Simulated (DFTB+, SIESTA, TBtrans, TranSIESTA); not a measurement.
# Green-function transport: 1,3-benzenedithiolate between two C chains

Aim: how much does the transmission of 1,3-benzenedithiolate between two C chains hang on the level of theory, and what does each level cost? The current runs along the third cell vector; the first and last atoms are layers of the leads.

Main program and level: SIESTA 5.4.2, TranSIESTA 5.4.2, TBtrans 5.4.2, DFTB+ 25.1 with libNEGF and DFTB+ 25.1; PBE, numerical atomic orbitals (DZP), PseudoDojo norm-conserving files converted to PSML; other levels are named step by step, in the first sound run; inputs show where later runs differ.

### Step 1. The structure

The cell holds 28 atoms: 22 C, 2 S and 4 H. Cell: a = 17.145 Å, b = 9.000 Å, c = 26.032 Å, α = 90.0°, β = 90.0°, γ = 90.0°. Regions: left electrode layer, 6 atoms (6 C); scattering region, 16 atoms (10 C, 2 S and 4 H); right electrode layer, 6 atoms (6 C). Vacuum lies along a and b. The structure's axis is c.

Structure file:

```xyz
28
Lattice="17.1446 0.0000 0.0000 0.0000 9.0000 0.0000 0.0000 0.0000 26.0319" Properties=species:S:1:pos:R:3
C     8.5723    4.5000    0.6400
C     8.5723    4.5000    1.9200
C     8.5723    4.5000    3.2000
C     8.5723    4.5000    4.4800
C     8.5723    4.5000    5.7600
C     8.5723    4.5000    7.0400
C     8.5723    4.5000    8.3200
C     8.5723    4.5000    9.6000
S     9.8377    5.5175   10.2526
H    12.6650    5.5171   10.8725
C    10.7124    5.5043   11.8029
C    12.1096    5.5109   11.8078
H     8.9289    5.5258   13.0159
C    10.0157    5.5084   13.0159
C    12.8074    5.5133   13.0159
H    13.8946    5.5207   13.0160
C    12.1096    5.5109   14.2241
C    10.7124    5.5043   14.2290
H    12.6650    5.5171   15.1594
S     9.8377    5.5175   15.7793
C     8.5723    4.5000   16.4319
C     8.5723    4.5000   17.7119
C     8.5723    4.5000   18.9919
C     8.5723    4.5000   20.2719
C     8.5723    4.5000   21.5519
C     8.5723    4.5000   22.8319
C     8.5723    4.5000   24.1119
C     8.5723    4.5000   25.3919
```

### Step 2. Bulk run of the lead

First the electrode alone: a periodic run of one principal layer, saved for the self-energies. Its Fermi level is the reference for all that follows.

The input, ELEC.fdf:

```
SystemLabel ELEC
NumberOfAtoms 6
NumberOfSpecies 3
%block ChemicalSpeciesLabel
  1 6 C
  2 16 S
  3 1 H
%endblock ChemicalSpeciesLabel
LatticeConstant 1.0 Ang
%block LatticeVectors
  17.144562 0.000000 0.000000
  0.000000 9.000000 0.000000
  0.000000 0.000000 7.680000
%endblock LatticeVectors
AtomicCoordinatesFormat Ang
%block AtomicCoordinatesAndAtomicSpecies
  8.572281 4.500000 0.640000 1
  8.572281 4.500000 1.920000 1
  8.572281 4.500000 3.200000 1
  8.572281 4.500000 4.480000 1
  8.572281 4.500000 5.760000 1
  8.572281 4.500000 7.040000 1
%endblock AtomicCoordinatesAndAtomicSpecies
XC.Functional GGA
XC.Authors PBE
PAO.BasisSize DZP
PAO.EnergyShift 0.01 Ry
PAO.SplitNorm 0.15
Mesh.Cutoff 250 Ry
ElectronicTemperature 300 K
Spin non-polarized
MaxSCFIterations 200
SCF.MustConverge true
SCF.DM.Tolerance 0.0001
SCF.H.Tolerance 0.001 eV
SCF.Mixer.Method Pulay
SCF.Mixer.Weight 0.1
SCF.Mixer.History 10
WriteMullikenPop 1
%block kgrid.MonkhorstPack
  1 0 0 0.0
  0 1 0 0.0
  0 0 40 0.0
%endblock kgrid.MonkhorstPack
Diag.ParallelOverK true
TS.HS.Save true
```

Run with:

```console
OMP_NUM_THREADS=1 siesta ELEC.fdf > dzp.lead.out
```

Output:

```text
[set-up: chosen lines alone; mixer, timer, moment and ruler lines and repeats of a warning are left out throughout]
                           *  WELCOME TO SIESTA  *
reinit: Reading from file ELEC.fdf
reinit: System Label: ELEC
%block PAO.Basis                 # Define Basis set
# WARNING: This information might be incomplete!
C                     2                    # Species label, number of l-shells
 n=2   0   2                         # n, l, Nzeta
   4.484      3.048
   1.000      1.000
 n=2   1   2 P   1                   # n, l, Nzeta, Polarization, NzetaPol
   5.436      3.692
   1.000      1.000
S                     2                    # Species label, number of l-shells
 n=3   0   2                         # n, l, Nzeta
   4.449      3.085
   1.000      1.000
 n=3   1   2 P   1                   # n, l, Nzeta, Polarization, NzetaPol
   5.501      3.851
   1.000      1.000
H                     1                    # Species label, number of l-shells
 n=1   0   2 P   1                   # n, l, Nzeta, Polarization, NzetaPol
   5.233      3.529
   1.000      1.000
%endblock PAO.Basis
siesta: System type = chain
initatomlists: Number of atoms, orbitals, and projectors:      6    78    48
redata: Spin configuration                          = none
redata: Mesh Cutoff                                 =   250.0000 Ry
redata: Max. number of SCF Iter                     =      200
Total number of electrons:    24.000000
siesta: k-grid: Number of k-points = 21
Attempting to read DM from file... Failed...
InitMesh: MESH = 180 x 90 x 80 = 1296000
InitMesh: Mesh cutoff (required, used) =   250.000   276.377 Ry
[...]
iscf     Eharris(eV)        E_KS(eV)     FreeEng(eV)     dDmax    Ef(eV) dHmax(eV)
   scf:    1     -981.217789     -973.692713     -973.696399  1.930715 -6.345003  3.859819
   scf:    2     -973.997835     -973.847330     -973.851015  0.010753 -6.098801  3.280359
   scf:    3     -974.534922     -974.262631     -974.266311  0.067535 -4.741890  0.082980
   scf:    4     -974.116946     -974.200819     -974.204502  0.031200 -5.404303  1.295178
   scf:    5     -974.304169     -974.263058     -974.266738  0.028274 -4.819385  0.020347
mix: Pulay -- inversion failed, > SVD [rank/size] 2 / 4
   scf:    6     -974.263078     -974.263071     -974.266751  0.000470 -4.809674  0.000453
   scf:    7     -974.263071     -974.263071     -974.266752  0.000014 -4.809717  0.000468
SCF Convergence by DM+H criterion
max |DM_out - DM_in|         :     0.0000139303
max |H_out - H_in|      (eV) :     0.0004684603
SCF cycle converged after 7 iterations
[...]
siesta: E_KS(eV) =             -974.2631
[...]
Max    0.004784    constrained
[...]
siesta: Final energy (eV):
siesta:  Band Struct. =    -313.993551
siesta:       Kinetic =     656.701577
siesta:       Hartree =    1776.719343
siesta:         Edftu =       0.000000
siesta:       Eso     =       0.000000
siesta:    Ext. field =       0.000000
siesta:         Exch. =    -314.770170
siesta:         Corr. =     -28.551678
siesta:     Bulk bias =       0.000000
siesta:   Exch.-corr. =    -343.321848
siesta:  Ion-electron =   -4150.575996
siesta:       Ion-ion =    1086.213854
siesta:       Ekinion =       0.000000
siesta: D3 dispersion =       0.000000
siesta:         Total =    -974.263071
siesta:         Fermi =      -4.809717
[...]
WARNING: BASIS_ENTHALPY and BASIS_HARRIS_ENTHALPY files are deprecated. They will be removed in future releases.
[...]
Mulliken Atomic Populations:
Atom #   charge [q] valence [e]  Species
     1     0.000021    3.999979  C
     2    -0.000042    4.000042  C
     3     0.000021    3.999979  C
     4     0.000021    3.999979  C
     5    -0.000042    4.000042  C
     6     0.000021    3.999979  C
--------------------
 Total    -0.000000
[...]
InitMesh               1       0.032       0.032     0.22
[...]
Job completed
Job completed
```

Run time: 15 s. Hardware: 1 MPI rank of Intel Xeon Platinum 8488C (Sapphire Rapids), shared host; peak memory 0.33 GiB.

Numbers from this step:

```
free energy                                    : -974.2668 eV
Fermi energy                                   : -4.810 eV
orbitals                                       : 78
largest coupling past the next principal layer : 0 eV
```

SIESTA lists orbital radii in bohr. The longest on the lead's atoms, 5.44 bohr, is 2.88 Å, so two such orbitals overlap up to 5.75 Å; the nearest atoms of layers two apart are 8.96 Å apart. The projectors of the pseudopotentials let the Hamiltonian reach a little farther than the overlap.

A principal layer may touch only the next one. The stored Hamiltonian has no element past the next layer.

(Part 1 of 5 ends here.)

[Logs are printed without paths, hosts, clocks, repeated set-up lines and the standing remarks that a program may print on its own settings, such as how far it seeks lower states.]

[Hosts, paths, dates, database ids (printed as entryN), source tags and the programs' standing remarks are cut or masked in the printed files.]

[The hand estimate by Mott's formula is printed only where it lies within 25 % of the full integral.]
